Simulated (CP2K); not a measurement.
## Core excitations of 3-ethynylthiophene

Aim: the absorption lines of gas-phase 3-ethynylthiophene (C K edge), atom by atom, and how they depend on functional, basis and the core-level correction.

Program: CP2K 2026.2. Level of theory: linear-response TDDFT with core-valence separation, all-electron GAPW. Results are calculated unless marked as measured.

Report form: the programs' logs are mostly left out.

**1. Set-up**

Bond lengths: C1–C2 1.201 Å, C2–C3 1.429 Å, C3–C4 1.424 Å, C4–C5 1.378 Å, C5–S6 1.712 Å, C3–C7 1.377 Å, S6–C7 1.713 Å, C1–H8 1.065 Å, C4–H9 1.083 Å, C5–H10 1.081 Å, C7–H11 1.081 Å. Angles: C1–C2–C3 179.9°, C2–C1–H8 180.0°, C2–C3–C4 124.9°, C2–C3–C7 123.0°, C4–C3–C7 112.1°, C3–C4–C5 112.0°, C3–C4–H9 124.7°, C5–C4–H9 123.2°, C4–C5–S6 112.0°, C4–C5–H10 127.8°, S6–C5–H10 120.1°, C5–S6–C7 91.8°, C3–C7–S6 112.0°, C3–C7–H11 128.0°.

**2. Relaxing the start structure**

The start structure is a rough guess, built from the bonding pattern.

Input file run.inp:

```
&GLOBAL
  PROJECT mol
  RUN_TYPE GEO_OPT
  PRINT_LEVEL LOW
  PREFERRED_DIAG_LIBRARY SCALAPACK
&END GLOBAL
&MOTION
  &GEO_OPT
    OPTIMIZER BFGS
    MAX_ITER 60
    MAX_FORCE 6.0E-4
    MAX_DR 6.0E-3
    RMS_DR 3.0E-3
  &END GEO_OPT
&END MOTION
&FORCE_EVAL
  &DFT
    BASIS_SET_FILE_NAME BASIS_MOLOPT_UZH
    POTENTIAL_FILE_NAME POTENTIAL_UZH
    CHARGE 0
    &MGRID
      CUTOFF 320
      REL_CUTOFF 40
    &END MGRID
    &SCF
      EPS_SCF 1.0E-6
      MAX_SCF 60
    &END SCF
    &XC
      &XC_FUNCTIONAL PBE
      &END XC_FUNCTIONAL
    &END XC
  &END DFT
  &SUBSYS
    &CELL
      ABC 13 13 13
      PERIODIC XYZ
    &END CELL
    &TOPOLOGY
      &CENTER_COORDINATES
      &END CENTER_COORDINATES
    &END TOPOLOGY
    &COORD
      C     2.166100    1.121000   -1.448300
      C     1.256700    0.691600   -0.792600
      C     0.173800    0.179100   -0.013300
      C    -0.603200   -0.965600   -0.351100
      C    -1.579500   -1.223400    0.587300
      S    -1.555600   -0.087800    1.868100
      C    -0.236700    0.753100    1.169200
      H     2.972800    1.501900   -2.029800
      H    -0.456600   -1.571900   -1.236600
      H    -2.306900   -2.023600    0.584400
      H     0.169100    1.625600    1.662700
    &END COORD
    &KIND C
      BASIS_SET TZV2P-MOLOPT-PBE-GTH-q4
      POTENTIAL GTH-PBE-q4
    &END KIND
    &KIND S
      BASIS_SET TZV2P-MOLOPT-PBE-GTH-q6
      POTENTIAL GTH-PBE-q6
    &END KIND
    &KIND H
      BASIS_SET TZV2P-MOLOPT-PBE-GTH-q1
      POTENTIAL GTH-PBE-q1
    &END KIND
  &END SUBSYS
&END FORCE_EVAL
```

The run is started by

```bash
OMP_NUM_THREADS=2 cp2k.psmp -i run.inp -o run.out
```

Run time: 3.4 min. Hardware: 2 threads of Arm Neoverse N1, shared host; peak memory 1.2 GiB; 5.7 min of CPU time.

The optimisation converged. Bond lengths (Å): C1–C2 1.215, C2–C3 1.420, C3–C4 1.436, C3–C7 1.390, C4–C5 1.372, C5–S6 1.720, S6–C7 1.710, C–H 1.069 to 1.087.

**3. C K edge, PBEh(45%), aug-cc-pVDZ**

One atom of each bonding pattern is excited: C1 (bonded to C and H), C2 (bonded to 2 C), C3 (bonded to 3 C), C4 (bonded to 2 C and H), C5 (bonded to C, S and H) and C7 (bonded to C, S and H).

Input file run.inp:

```
&GLOBAL
  PROJECT mol
  RUN_TYPE ENERGY
  PRINT_LEVEL LOW
  PREFERRED_DIAG_LIBRARY SCALAPACK
&END GLOBAL
&FORCE_EVAL
  &DFT
    BASIS_SET_FILE_NAME EMSL_BASIS_SETS
    POTENTIAL_FILE_NAME POTENTIAL
    AUTO_BASIS RI_XAS MEDIUM
    CHARGE 0
    &MGRID
      CUTOFF 300
      REL_CUTOFF 50
      NGRIDS 5
    &END MGRID
    &QS
      METHOD GAPW
    &END QS
    &POISSON
      PERIODIC NONE
      PSOLVER WAVELET
    &END POISSON
    &SCF
      SCF_GUESS ATOMIC
      EPS_SCF 1.0E-07
      MAX_SCF 60
    &END SCF
    &XC
      &XC_FUNCTIONAL
        &HYB_GGA_XC_PBEH
          _BETA 0.45
        &END HYB_GGA_XC_PBEH
      &END XC_FUNCTIONAL
      &HF
        FRACTION 0.45
        &MEMORY
          MAX_MEMORY 4800
        &END MEMORY
      &END HF
    &END XC
    &XAS_TDP
      &DONOR_STATES
        DEFINE_EXCITED BY_INDEX
        ATOM_LIST 1 2 3 4 5 7
        STATE_TYPES 1s 1s 1s 1s 1s 1s
        N_SEARCH 11
        LOCALIZE
      &END DONOR_STATES
      TAMM_DANCOFF T
      N_EXCITED 30
      GRID C 150 200
      &KERNEL
        RI_REGION 3
        &XC_FUNCTIONAL
          &HYB_GGA_XC_PBEH
            _BETA 0.45
          &END HYB_GGA_XC_PBEH
        &END XC_FUNCTIONAL
        &EXACT_EXCHANGE
          FRACTION 0.45
        &END EXACT_EXCHANGE
      &END KERNEL
    &END XAS_TDP
    &LOCALIZE
    &END LOCALIZE
  &END DFT
  &SUBSYS
    &CELL
      ABC 14 14 14
      PERIODIC NONE
    &END CELL
    &TOPOLOGY
      &CENTER_COORDINATES
      &END CENTER_COORDINATES
    &END TOPOLOGY
    &COORD
      C     2.169808    1.122454   -1.456856
      C     1.248801    0.686993   -0.794132
      C     0.176414    0.183662   -0.010996
      C    -0.609270   -0.970057   -0.347066
      C    -1.582776   -1.232271    0.583616
      S    -1.556617   -0.090461    1.869040
      C    -0.241055    0.759030    1.182978
      H     2.981948    1.505402   -2.037811
      H    -0.446577   -1.566254   -1.241498
      H    -2.314795   -2.033960    0.583555
      H     0.174119    1.635461    1.669169
    &END COORD
    &KIND C
      BASIS_SET aug-cc-pVDZ
      POTENTIAL ALL
    &END KIND
    &KIND S
      BASIS_SET aug-cc-pVDZ
      POTENTIAL ALL
    &END KIND
    &KIND H
      BASIS_SET aug-cc-pVDZ
      POTENTIAL ALL
    &END KIND
  &END SUBSYS
&END FORCE_EVAL
```

Wall time 3.3 min (2 threads); peak memory 2.4 GiB.

201 basis functions. The leading line of an atom is its first one with 35 % of the strongest within 2.5 eV of its lowest line over the strength cut. The first lines with a strength over 0.0015, states within 0.01 eV together:

| atom | energy (eV) | states | strength, one atom |
| --- | --- | --- | --- |
| C1 (bonded to C and H) | 281.64 | 1 | 0.0420 |
|  | 282.05 | 1 | 0.0484 |
|  | 284.35 | 1 | 0.0053 |
|  | 284.97 | 1 | 0.0049 |
|  | 285.38 | 1 | 0.0024 |
|  | 285.88 | 1 | 0.0082 |
|  | 285.96 | 1 | 0.0025 |
| C2 (bonded to 2 C) | 281.93 | 1 | 0.0348 |
|  | 282.20 | 1 | 0.0513 |
|  | 284.38 | 1 | 0.0097 |
|  | 286.06 | 1 | 0.0116 |
|  | 286.53 | 1 | 0.0037 |
|  | 287.39 | 1 | 0.0019 |
|  | 287.89 | 1 | 0.0027 |
| C3 (bonded to 3 C) | 282.14 | 1 | 0.0389 |
|  | 284.54 | 1 | 0.0035 |
|  | 285.08 | 1 | 0.0037 |
|  | 286.41 | 2 | 0.0170 |
|  | 286.64 | 1 | 0.0029 |
|  | 286.82 | 1 | 0.0020 |
|  | 287.14 | 1 | 0.0025 |
| C4 (bonded to 2 C and H) | 281.75 | 1 | 0.0498 |
|  | 283.45 | 1 | 0.0042 |
|  | 284.63 | 1 | 0.0109 |
|  | 284.94 | 1 | 0.0074 |
|  | 285.63 | 1 | 0.0018 |
|  | 285.65 | 1 | 0.0032 |
|  | 286.19 | 1 | 0.0024 |
| C5 (bonded to C, S and H) | 281.92 | 1 | 0.0499 |
|  | 284.37 | 1 | 0.0320 |
|  | 285.06 | 1 | 0.0135 |
|  | 286.00 | 1 | 0.0044 |
|  | 286.21 | 1 | 0.0019 |
|  | 286.73 | 1 | 0.0024 |
|  | 287.66 | 1 | 0.0035 |
| C7 (bonded to C, S and H) | 281.61 | 1 | 0.0500 |
|  | 284.58 | 1 | 0.0290 |
|  | 285.32 | 1 | 0.0144 |
|  | 286.14 | 1 | 0.0056 |
|  | 286.25 | 1 | 0.0061 |
|  | 286.51 | 1 | 0.0042 |
|  | 286.65 | 1 | 0.0016 |

On this uncorrected scale the thresholds (GW2X ionisation energy less its shift, from the run below) lie at C1 286.1, C2 286.4, C3 287.0, C4 286.5, C5 287.0 and C7 287.1 eV; lines above them are discretised continuum.

Broadened with Gaussians of full width 0.5 eV, alike atoms added (oscillator strength per eV; rows of zeros left out):

| E (eV) | sum | C1 | C2 | C3 |
| --- | --- | --- | --- | --- |
| 281.00 | 0.003 | 0.001 | 0.000 | 0.000 |
| 281.25 | 0.044 | 0.015 | 0.000 | 0.000 |
| 281.50 | 0.218 | 0.066 | 0.009 | 0.001 |
| 281.75 | 0.408 | 0.102 | 0.056 | 0.013 |
| 282.00 | 0.439 | 0.107 | 0.122 | 0.058 |
| 282.25 | 0.274 | 0.060 | 0.115 | 0.064 |
| 282.50 | 0.069 | 0.010 | 0.038 | 0.018 |
| 282.75 | 0.005 | 0.000 | 0.004 | 0.001 |
| 283.00 | 0.001 | 0.000 | 0.000 | 0.000 |
| 283.25 | 0.005 | 0.000 | 0.000 | 0.000 |
| 283.50 | 0.008 | 0.000 | 0.000 | 0.000 |
| 283.75 | 0.004 | 0.000 | 0.000 | 0.000 |
| 284.00 | 0.022 | 0.003 | 0.004 | 0.000 |
| 284.25 | 0.099 | 0.009 | 0.015 | 0.003 |
| 284.50 | 0.152 | 0.009 | 0.015 | 0.007 |
| 284.75 | 0.109 | 0.009 | 0.004 | 0.006 |
| 285.00 | 0.081 | 0.012 | 0.001 | 0.007 |
| 285.25 | 0.065 | 0.008 | 0.001 | 0.006 |
| 285.50 | 0.046 | 0.009 | 0.003 | 0.004 |
| 285.75 | 0.052 | 0.018 | 0.010 | 0.003 |
| 286.00 | 0.085 | 0.020 | 0.023 | 0.008 |
| 286.25 | 0.100 | 0.009 | 0.021 | 0.027 |
| 286.50 | 0.085 | 0.005 | 0.012 | 0.035 |
| 286.75 | 0.057 | 0.007 | 0.006 | 0.019 |
| 287.00 | 0.044 | 0.010 | 0.002 | 0.010 |
| 287.25 | 0.046 | 0.009 | 0.004 | 0.007 |
| 287.50 | 0.046 | 0.006 | 0.005 | 0.004 |
| 287.75 | 0.070 | 0.005 | 0.007 | 0.006 |
| 288.00 | 0.096 | 0.003 | 0.010 | 0.020 |
| 288.25 | 0.080 | 0.004 | 0.016 | 0.027 |
| 288.50 | 0.057 | 0.005 | 0.015 | 0.018 |
| 288.75 | 0.042 | 0.003 | 0.009 | 0.015 |
| 289.00 | 0.041 | 0.002 | 0.009 | 0.015 |
| 289.25 | 0.055 | 0.004 | 0.017 | 0.016 |
| 289.50 | 0.050 | 0.006 | 0.016 | 0.011 |

**4. GW2X correction, C K edge**

Changed: GW2X switched on. The orbitals of the earlier run with this functional and basis are copied in, so most of the SCF is skipped.

Edit run.inp of step 3 so:

```diff
@@ -25,3 +25,3 @@
     &SCF
-      SCF_GUESS ATOMIC
+      SCF_GUESS RESTART
       EPS_SCF 1.0E-07
@@ -64,2 +64,4 @@
       &END KERNEL
+      &GW2X
+      &END GW2X
     &END XAS_TDP
```

The job ended after 100 s (2 threads; peak memory 2.5 GiB).

The closing ENERGY line (-626.993 Ha) differs from the SCF total energy (-628.810 Ha); it is printed after the GW2X step and isn't used here.

Against PBEh(45%) in aug-cc-pVDZ, the leading lines move by +5.86 eV (C1, to 287.50), +5.75 eV (C2, to 287.68), +5.28 eV (C3, to 287.42), +5.70 eV (C4, to 287.45), +5.20 eV (C5, to 287.12) and +5.10 eV (C7, to 286.71).

| atom | GW2X shift (eV) | core ionisation energy (eV) | leading line (eV) | term value (eV) |
| --- | --- | --- | --- | --- |
| C1 | 5.85 | 291.95 | 287.50 | 4.45 |
| C2 | 5.75 | 292.12 | 287.68 | 4.44 |
| C3 | 5.28 | 292.28 | 287.42 | 4.86 |
| C4 | 5.70 | 292.18 | 287.45 | 4.73 |
| C5 | 5.21 | 292.24 | 287.12 | 5.12 |
| C7 | 5.10 | 292.23 | 286.71 | 5.52 |

**5. Another basis, C K edge**

Changed: basis from aug-cc-pVDZ to pc-2.

Edit run.inp of step 3 so:

```diff
@@ -91,3 +91,3 @@
     &KIND C
-      BASIS_SET aug-cc-pVDZ
+      BASIS_SET pc-2
       POTENTIAL ALL
@@ -95,3 +95,3 @@
     &KIND S
-      BASIS_SET aug-cc-pVDZ
+      BASIS_SET pc-2
       POTENTIAL ALL
@@ -99,3 +99,3 @@
     &KIND H
-      BASIS_SET aug-cc-pVDZ
+      BASIS_SET pc-2
       POTENTIAL ALL
```

Wall time 4 min (2 threads); peak memory 3.8 GiB; 7.2 min of CPU time.

Against PBEh(45%) in aug-cc-pVDZ, the leading lines move by -0.37 eV (C1, to 281.27), -0.34 eV (C2, to 281.59), -0.31 eV (C3, to 281.83), -0.28 eV (C4, to 281.47), -0.32 eV (C5, to 281.60) and -0.29 eV (C7, to 281.32); the strength of C1's goes from 0.0420 to 0.0445.

| atom | energy (eV) | states | strength, one atom |
| --- | --- | --- | --- |
| C1 (bonded to C and H) | 281.27 | 1 | 0.0445 |
|  | 281.69 | 1 | 0.0508 |
|  | 284.36 | 1 | 0.0115 |
|  | 284.51 | 1 | 0.0018 |
| C2 (bonded to 2 C) | 281.59 | 1 | 0.0360 |
|  | 281.86 | 1 | 0.0543 |
|  | 284.07 | 1 | 0.0107 |
|  | 285.68 | 1 | 0.0023 |
| C3 (bonded to 3 C) | 281.83 | 1 | 0.0409 |
|  | 284.24 | 1 | 0.0038 |
|  | 284.77 | 1 | 0.0039 |
|  | 285.83 | 1 | 0.0032 |
| C4 (bonded to 2 C and H) | 281.47 | 1 | 0.0521 |
|  | 283.19 | 1 | 0.0046 |
|  | 284.56 | 1 | 0.0141 |
|  | 284.79 | 1 | 0.0111 |
| C5 (bonded to C, S and H) | 281.60 | 1 | 0.0520 |
|  | 284.00 | 1 | 0.0322 |
|  | 285.06 | 1 | 0.0189 |
|  | 286.15 | 1 | 0.0087 |
| C7 (bonded to C, S and H) | 281.32 | 1 | 0.0521 |
|  | 284.20 | 1 | 0.0287 |
|  | 285.33 | 1 | 0.0205 |
|  | 286.14 | 1 | 0.0170 |

**6. Full TDDFT, C K edge**

Changed: the Tamm–Dancoff approximation dropped. The orbitals of the earlier run with this functional and basis are copied in, so most of the SCF is skipped.

Edit run.inp of step 3 so:

```diff
@@ -25,3 +25,3 @@
     &SCF
-      SCF_GUESS ATOMIC
+      SCF_GUESS RESTART
       EPS_SCF 1.0E-07
@@ -50,3 +50,3 @@
       &END DONOR_STATES
-      TAMM_DANCOFF T
+      TAMM_DANCOFF F
       N_EXCITED 30
```

It took 85 s on 2 threads; peak memory 2.4 GiB.

Against PBEh(45%) in aug-cc-pVDZ, the leading lines stay where they were.

**7. The C K edge level by level**

| level | exact exchange (%) | C1 (eV) | C2 (eV) | C3 (eV) | C4 (eV) | C5 (eV) | C7 (eV) |
| --- | --- | --- | --- | --- | --- | --- | --- |
| PBEh(45%) | 45 | 281.64 | 281.93 | 282.14 | 281.75 | 281.92 | 281.61 |
| PBEh(45%) + GW2X | 45 | 287.50 | 287.68 | 287.42 | 287.45 | 287.12 | 286.71 |

Leading lines.

**8. Summary of results**

```yaml
c_1s_ionisation_energy_pbeh_45_gw2x: C1 291.95, C2 292.12, C3 292.28, C4 292.18, C5 292.24 and C7 292.23 eV
c_k_edge_leading_lines_pbeh_45_gw2x: C1 287.50 eV, C2 287.68 eV, C3 287.42 eV, C4 287.45 eV, C5 287.12 eV and C7 286.71 eV
```

In words: At PBEh(45%) + GW2X the leading lines run from C7 (bonded to C, S and H) to C2 (bonded to 2 C) over 0.97 eV. Lines are vertical, at one geometry, with no vibrational structure. GW2X ionisation energies and lines can be off by 1 to 2 eV either way, and a good line position may hide errors that cancel. These values hold no scalar relativity, about 0.1 eV for C 1s. Rydberg lines, and the discretised continuum above threshold, depend on the basis and the box.

[Logs are printed without paths, hosts, clocks, repeated set-up lines and the standing remarks that a program may print on its own settings, such as how far it seeks lower states.]

[Hosts, paths, dates, database ids (printed as entryN), source tags and the programs' standing remarks are cut or masked in the printed files.]
